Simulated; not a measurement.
# 1T-SnF2 monolayer in a perpendicular field

Wanted: the out-of-plane response of the 1T-SnF2 monolayer. A positive field points along +c.

Method: plane-wave DFT, PBE-D3(BJ), built-in PAW.

Most raw output is cut from this account.

## (1) Set-up

The cell holds 3 atoms: 2 F and 1 Sn. Cell: a = 2.659 Å, b = 2.659 Å, c = 35.575 Å, α = 90.0°, β = 90.0°, γ = 120.0°. Vacuum lies along c.

## (2) Relaxation

The starting cell is a guess, so the in-plane lattice and the atoms are relaxed first, with the slab cut off from its images along the normal.

input.yaml

```yaml
crystal:
  lattice:
    - [2.658653, 0.0, 0.0]
    - [-1.3293265, 2.3024610378, 0.0]
    - [0.0, 0.0, 35.5749637281]
  atoms:
    - { symbol: F, position: [0.6666666667, 0.3333333333, 0.4680257759] }
    - { symbol: Sn, position: [0.0, 0.0, 0.5] }
    - { symbol: F, position: [0.3333333333, 0.6666666667, 0.5319742241] }
  periodic: [true, true, false]
kpoints:
  mp_grid: { grid: [12, 12, 1] }
hamiltonian:
  xc: pbe
  dispersion: d3bj
scf:
  occupations: { method: fermi_dirac, width: 0.05 }
  convergence: { dr2_threshold: 1.0e-09 }
relax:
  f_tol: 0.004
  max_steps: 90
  cell: {}
output:
  write_potential: true
  write_density: true
  volumetric_format: npy
```

The run is started by

```
dft run input.yaml --threads 2 --pin off --max-ram 3072MiB --backend cpu --events-out ev --progress --plain --runs-dir out
```

The job ended after 3.9 min (2 threads of AMD EPYC (Zen 3), shared host; peak memory 0.72 GiB; 6.6 min of CPU time).

Relaxation path (22 of 25):

| step | energy less that of the first step (eV) | largest force component (eV/Å) | volume (Å³) |
| --- | --- | --- | --- |
| 1 | 0.0000 | 15.7735 | 217.77 |
| 2 | -5.7003 | 8.4805 | 225.19 |
| 3 | -8.2205 | 2.9446 | 231.43 |
| 4 | -9.2641 | 1.1369 | 254.14 |
| 6 | -9.8497 | 0.1182 | 302.45 |
| 7 | -9.8545 | 0.0319 | 299.48 |
| 8 | -9.8544 | 0.0014 | 299.92 |
| 9* | -10.3802 | 0.0107 | 299.92 |
| 10 | -10.7203 | 0.0293 | 326.02 |
| 11 | -10.9479 | 0.1494 | 352.58 |
| 12 | -11.0514 | 0.1535 | 379.99 |
| 14 | -11.0558 | 0.0134 | 388.61 |
| 15 | -11.0556 | 0.0055 | 388.85 |
| 16 | -11.0556 | 0.0001 | 388.89 |
| 17* | -11.3455 | 0.0014 | 388.89 |
| 18 | -11.4874 | 0.0036 | 418.24 |
| 19 | -11.5276 | 0.0201 | 448.13 |
| 20 | -11.5259 | 0.0063 | 450.52 |
| 22* | -11.5976 | 0.0041 | 450.16 |
| 23 | -11.6032 | 0.0056 | 459.27 |
| 24 | -11.6021 | 0.0004 | 465.84 |
| 25* | -11.6088 | 0.0007 | 465.84 |

Relaxation steps marked * repeat the geometry before them on a plane-wave basis chosen anew for their cell, so energy and pressure can jump there. Other such steps can lie between the rows shown.

Forces are held to the 12 operations that the run works with; a distortion that breaks them can't arise in this run.

| cell as run | before | after | change |
| --- | --- | --- | --- |
| a (Å) | 2.659 | 3.888 | +46.3 % |
| b (Å) | 2.659 | 3.888 | +46.3 % |

The atoms that moved most (Å, along periodic axes as changes of fractional coordinates times the final cell, across vacuum about the mean position):

```csv
atom,dx,dy,dz,length
F3,0.000,0.000,-0.168,0.168
F1,0.000,0.000,0.168,0.168
```

Final coordinates:

```xyz
3
Lattice="3.8885 0.0000 0.0000 -1.9442 3.3675 0.0000 0.0000 0.0000 35.5750" Properties=species:S:1:pos:R:3
F     1.9442    1.1225   16.8184
Sn    0.0000    0.0000   17.7875
F     0.0000    2.2450   18.7565
```

This step gave:

```
gap on the k-mesh : 2.414 eV
```

The lattice constant a goes from 2.659 to 3.888 Å.

## (3) Single point, field 0, start network

A sawtooth potential applies the field, turning back in the middle of the vacuum. With the dipole correction the typed value is the field outside the slab. The induced dipole is small, so the SCF threshold is tight.

The cell differs from the one that the last finished run ended in (c 35.575 → 19.938 Å).

input.yaml

```yaml
crystal:
  lattice:
    - [3.8884710472, 0.0, 0.0]
    - [-1.9442355236, 3.3675147088, 0.0]
    - [0.0, 0.0, 19.9380818048]
  atoms:
    - { symbol: F, position: [0.6666666667, 0.3333333333, 0.4513974859] }
    - { symbol: Sn, position: [0.0, 0.0, 0.5] }
    - { symbol: F, position: [0.3333333333, 0.6666666667, 0.5486025141] }
kpoints:
  mp_grid: { grid: [18, 18, 1] }
  band_path:
    path: [[0, 0, 0], [0.5, 0, 0], [0.33333333, 0.33333333, 0], [0, 0, 0]]
    npoints: 16
hamiltonian:
  xc: pbe
  dispersion: d3bj
scf:
  occupations: { method: fermi_dirac, width: 0.02585 }
  convergence: { dr2_threshold: 1.0e-10 }
efield:
  axis: 3
  dipole_correction: true
  ramp_position: 0.97
  ramp_width: 0.06
  amplitude: 0
output:
  dos: { projected: true, e_range: [-6, 5] }
  write_potential: true
  write_density: true
  volumetric_format: npy
  elf: true
```

It took 34 s on 2 threads; peak memory 0.55 GiB.

This step gave:

```yaml
dipole_along_the_normal: 7.05e-7 e·Å
gap_along_the_path: 2.414 eV
smallest_direct_gap_along_the_path: 3.721 eV
ionisation_energy_upper_face: 6.132 eV
electron_affinity_upper_face: 3.718 eV
gap_the_smaller_of_path_and_mesh: 2.414 eV
```

Running mean over a fixed 2.5 Å (it still follows the layers) of the planar mean; the ramp of the sawtooth is left out. The electron's electrostatic potential energy less the Fermi level by z:

z (Å), electron's electrostatic potential energy less the Fermi level (eV) and a bar from the least value:
```
      3.0       4.91 ##############################
      3.5       4.91 ##############################
      4.0       4.91 ##############################
      4.5       4.91 ##############################
      5.0       4.91 ##############################
      5.5       4.91 ##############################
      6.0       4.90 ##############################
      6.5       4.89 ##############################
      7.0       4.79 ##############################
      7.5       4.11 ###########################
      8.0       2.35 #####################
      8.5       0.58 ##############
      9.0      -0.64 ##########
      9.5      -2.43 ###
     10.0      -3.39 
     10.5      -2.20 ####
     11.0      -0.48 ###########
     11.5       0.75 ###############
     12.0       2.61 ######################
     12.5       4.25 ############################
     13.0       4.81 ##############################
     13.5       4.89 ##############################
     14.0       4.91 ##############################
     14.5       4.91 ##############################
     15.0       4.91 ##############################
     15.5       4.91 ##############################
     16.0       4.91 ##############################
     16.5       4.91 ##############################
     17.0       4.91 ##############################
```

The density of states has structure finer than the step of the table below, so its rows give means over 0.25 eV, whole bins alone (the curve runs from -6 to 3.18 eV). Peaks (eV: height): -5.720: 24.5, -4.570: 11.4, -4.070: 47.2.

Table of density of states by energy, zero at the Fermi level of the run, which the smearing sets inside the gap; means over each step:

```csv
energy (eV),density of states (states/eV a cell)
-5.75,5.30
-5.50,6.02
-5.25,2.97
-5.00,1.65
-4.75,2.82
-4.50,7.45
-4.25,6.44
-4.00,8.41
-3.75,0
-3.50,0
-3.25,0.206
-3.00,0.405
-2.75,0.472
-2.50,0.562
-2.25,0.685
-2.00,0.873
-1.75,1.23
-1.50,2.38
-1.25,1.07
-1.00,0
-0.75,0
-0.50,0
-0.25,0
0.00,0
0.25,0
0.50,0
0.75,0
1.00,0
1.25,0.357
1.50,0.576
1.75,0.674
2.00,0.855
2.25,2.12
2.50,1.51
2.75,0.951
3.00,0.699
```

Projected DOS per atom over height of the atomic layer and energy from the Fermi level. Layers: F Sn F from below.

Values in states/eV, 22 rows by 3 columns, each cell a mean:
```
0.04 0.65 0.04
0.07 1.31 0.07
0.07 1.32 0.07
0.03 0.59 0.03
0.02 0.35 0.02
0.00 0.00 0.00
0.00 0.00 0.00
0.00 0.00 0.00
0.00 0.00 0.00
0.00 0.00 0.00
0.24 0.40 0.24
0.52 0.84 0.52
0.24 0.36 0.24
0.17 0.23 0.17
0.13 0.16 0.13
0.05 0.06 0.05
0.00 0.00 0.00
3.76 0.04 3.76
2.95 0.21 2.95
0.88 0.15 0.88
1.92 0.56 1.92
1.59 0.65 1.59
```
Columns: height of the atomic layer (Å) from 9 to 10.9; rows upwards: energy from the Fermi level (eV) from -5.96 to 3.13.

The electronic bands at the labelled points (eV, zero at the Fermi level of the run, which the smearing sets inside the gap):

| point | band 11 | band 12 | band 13 | band 14 | band 15 | band 16 | band 17 | band 18 |
| --- | --- | --- | --- | --- | --- | --- | --- | --- |
| Γ | -4.72 | -4.72 | -4.19 | -3.28 | 1.19 | 4.51 | 4.93 | 5.20 |
| halfway | -4.50 | -4.42 | -4.08 | -2.31 | 1.92 | 3.73 | 5.41 | 5.52 |
| M | -4.35 | -4.35 | -4.14 | -1.46 | 2.26 | 3.54 | 5.80 | 6.76 |
| halfway | -4.69 | -4.17 | -4.09 | -1.35 | 2.70 | 3.58 | 5.09 | 7.07 |
| K | -4.91 | -4.09 | -4.09 | -1.22 | 3.24 | 4.01 | 4.01 | 7.87 |
| halfway | -4.61 | -4.34 | -4.06 | -2.09 | 2.16 | 3.58 | 5.40 | 5.66 |
| Γ | -4.72 | -4.72 | -4.19 | -3.28 | 1.19 | 4.51 | 4.93 | 5.20 |

Valence density in the ca plane at fractional y = 0.000, with atoms of Sn within 0.2 Å of it. It is the smooth field of the valence electrons, not physical close to the nuclei.

Ten steps, logarithmic in the rise over the least value, from '0' (0 e/Å³) to '9' (13 e/Å³), each cell a mean:
```
00000000000000000000147996310000000000000000
00000000000000000000124664210000000000000000
00000000000000000000012222100000000000000000
00000000000000000000111111110000000000000000
00000000000000000000111111110000000000000000
00000000000000000000111111110000000000000000
00000000000000000000011111100000000000000000
00000000000000000000123443100000000000000000
00000000000000000000136875310000000000000000
00000000000000000000147997410000000000000000
```
Columns run along c (16.0 Å, from fractional 0.07 to 0.88 of the cell), rows up along a (3.9 Å). Atoms in or near the plane, at fractional coordinates: Sn at (0.50, 0.00).

Electrostatic potential energy in the ca plane at fractional y = 0.000, with atoms of Sn within 0.2 Å of it. With pseudopotentials it is smooth inside the atoms' cores, unlike the true potential.

Ten even steps from '0' (-17 eV) to '9' (2 eV), each cell a mean:
```
99999999999999999997504993058999999999999999
99999999999999999998620110378999999999999999
99999999999999999999864224789999999999999999
99999999999999999999987778899999999999999999
99999999999999999999998889999999999999999999
99999999999999999999998888999999999999999999
99999999999999999999876556889999999999999999
99999999999999999998751001579999999999999999
99999999999999999998611661168999999999999999
99999999999999999987406995058999999999999999
```
Columns run along c (16.0 Å, from fractional 0.07 to 0.88 of the cell; values clipped at the 3rd and 97th percentile), rows up along a (3.9 Å). Atoms in or near the plane, at fractional coordinates: Sn at (0.50, 0.00).

ELF in the ca plane at fractional y = 0.000, with atoms of Sn within 0.2 Å of it. It is the smooth field of the valence electrons, not physical close to the nuclei.

Ten even steps from '0' (0.00) to '9' (0.42), each cell a mean:
```
00000000000000000027994005996200000000000000
00000000000000000002678668752000000000000000
00000000000000000001235665321000000000000000
00000000000000000012332222332100000000000000
00000000000000000135762113675210000000000000
00000000000000000124542112554210000000000000
00000000000000000011223443221000000000000000
00000000000000000001357887531000000000000000
00000000000000000015896237884100000000000000
00000000000000000038993004998200000000000000
```
Columns run along c (16.0 Å, from fractional 0.07 to 0.88 of the cell), rows up along a (3.9 Å). Atoms in or near the plane, at fractional coordinates: Sn at (0.50, 0.00).

The gap is 2.41 eV, with the valence edge 6.13 eV and the conduction edge 3.72 eV under the upper vacuum level.

## (4) Single point, field 0.1 V/Å

input.yaml, as its differences from that of step 3:

```diff
@@ -23,7 +23,6 @@
   dipole_correction: true
-  ramp_position: 0.97
-  ramp_width: 0.06
-  amplitude: 0
+  ramp_position: 0.9248
+  ramp_width: 0.1505
+  amplitude: 0.1
 output:
-  dos: { projected: true, e_range: [-6, 5] }
   write_potential: true
@@ -31,2 +30 @@
   volumetric_format: npy
-  elf: true
```

Run time: 35 s. Hardware: 2 threads; peak memory 0.54 GiB.

The dipole is 0.0195 e·Å, and the gap 2.413 eV.

## (5) Single point, field -0.1 V/Å

input.yaml, as its differences from that of step 4:

```diff
@@ -25,3 +25,3 @@
   ramp_width: 0.1505
-  amplitude: 0.1
+  amplitude: -0.1
 output:
```

It took 37 s on 2 threads; peak memory 0.54 GiB.

The dipole is -0.0195 e·Å, and the gap 2.413 eV.

## (6) Response, atoms held

This step: plane-wave DFT, PBE-D3(BJ), built-in PAW; response to a field along the normal, atoms held.

The dipoles give the slope, and the difference of two potentials shows where the field is screened.

This step gave:

```yaml
equivalent_conductor_thickness_p_eps_0ae: 2.691 Å
distance_between_the_outer_atoms: 1.938 Å
```

The dipole of the cell by applied field:

| applied field (V/Å) | dipole of the cell (e·Å) |
| --- | --- |
| -0.1000 | -0.0195 |
| 0.0000 | 7.0e-7 |
| 0.1000 | 0.0195 |

Local field over the applied field, running mean. From the potentials at -0.1 and 0.1 V/Å; running mean over 2.5 Å. Local field over applied field against z:

```csv
z (Å),local field over applied field
4.14,1.000
4.43,1.000
4.73,1.000
5.02,0.999
5.46,0.998
5.76,0.996
6.06,0.993
6.35,0.986
6.65,0.972
6.94,0.948
7.24,0.909
7.53,0.852
7.98,0.731
8.27,0.630
8.57,0.525
8.86,0.424
9.16,0.330
9.45,0.251
9.75,0.204
10.19,0.204
10.49,0.251
10.78,0.330
11.08,0.424
11.37,0.525
11.67,0.630
11.96,0.731
12.41,0.852
12.70,0.909
13.00,0.948
13.29,0.972
13.59,0.986
13.88,0.993
14.18,0.996
14.47,0.998
14.92,0.999
15.21,1.000
15.51,1.000
15.80,1.000
```

The induced electron density oscillates, so the rows of the table below give means over windows of 0.5 Å about each position, cut where the curve ends. Its maxima inside the range that stand out by 2 % of the span (Å: e/Å³ per V/Å): 8.42: 0.00297, 9.01: 0.00384, 11.22: -0.00248. Its minima: 8.71: 0.00248, 10.93: -0.00384, 11.52: -0.00297.

Electrons, planar mean, per unit field. Induced electron density against z; means over each step:

z (Å), induced electron density (e/Å³ per V/Å) and a bar from the least value:
```
      4.5    0.00000 ###############
      5.0    0.00000 ###############
      5.5    0.00001 ###############
      6.0    0.00003 ###############
      6.5    0.00009 ###############
      7.0    0.00029 ################
      7.5    0.00083 ###################
      8.0    0.00196 ########################
      8.5    0.00279 ############################
      9.0    0.00319 ##############################
      9.5    0.00096 ###################
     10.0   -0.00001 ###############
     10.5   -0.00128 #########
     11.0   -0.00318 
     11.5   -0.00277 ##
     12.0   -0.00181 ######
     12.5   -0.00072 ############
     13.0   -0.00025 ##############
     13.5   -0.00008 ###############
     14.0   -0.00002 ###############
     14.5   -0.00001 ###############
     15.0    0.00000 ###############
     15.5    0.00000 ###############
```

The smaller of the gaps on the path and on the k-mesh, counted as 0 under 0.03 eV. The gap stays at 2.41 eV for applied field from -0.1 to 0.1 V/Å.

By hand: between -0.1 and 0.1 V/Å the dipole changes by 0.03895 e·Å, a slope of 0.1948 e·Å²/V. A perfect conductor of thickness t has p = ε₀AEt, so t = 180.95 × 0.1948 / 13.094 = 2.69 Å (e/ε₀ = 180.95 V·Å, A in Å²).

The induced dipole is that of a conductor 2.69 Å thick.

## (7) Summary of results

| Property | Result |
| --- | --- |
| gap without field | 2.41 eV |
| ionisation energy, upper face | 6.13 eV |
| electron affinity, upper face | 3.72 eV |
| equivalent conductor thickness, atoms held | 2.69 Å |

**Reading.** The induced dipole equals that of a perfect conductor 2.69 Å thick, while the outer atoms lie 1.94 Å apart; an out-of-plane ε follows only once a thickness t is chosen, by 1 − 1/ε = 2.69 Å / t. The gap stays within 0.01 eV of 2.41 eV over the fields run, up to 0.1 V/Å in size. Semilocal functionals give gaps that are too small, and excitons are not included. Spin-orbit coupling is left out, which matters for the bands of elements this heavy.

[Logs are printed without paths, hosts, clocks, repeated set-up lines and the standing remarks that a program may print on its own settings, such as how far it seeks lower states.]

[Hosts, paths, dates, database ids (printed as entryN), source tags and the programs' standing remarks are cut or masked in the printed files.]

[Maps of the electrostatic potential energy from the program leave out the sawtooth potential of an applied field or a dipole correction, so their vacuum need not be flat; planar profiles and work functions include it.]
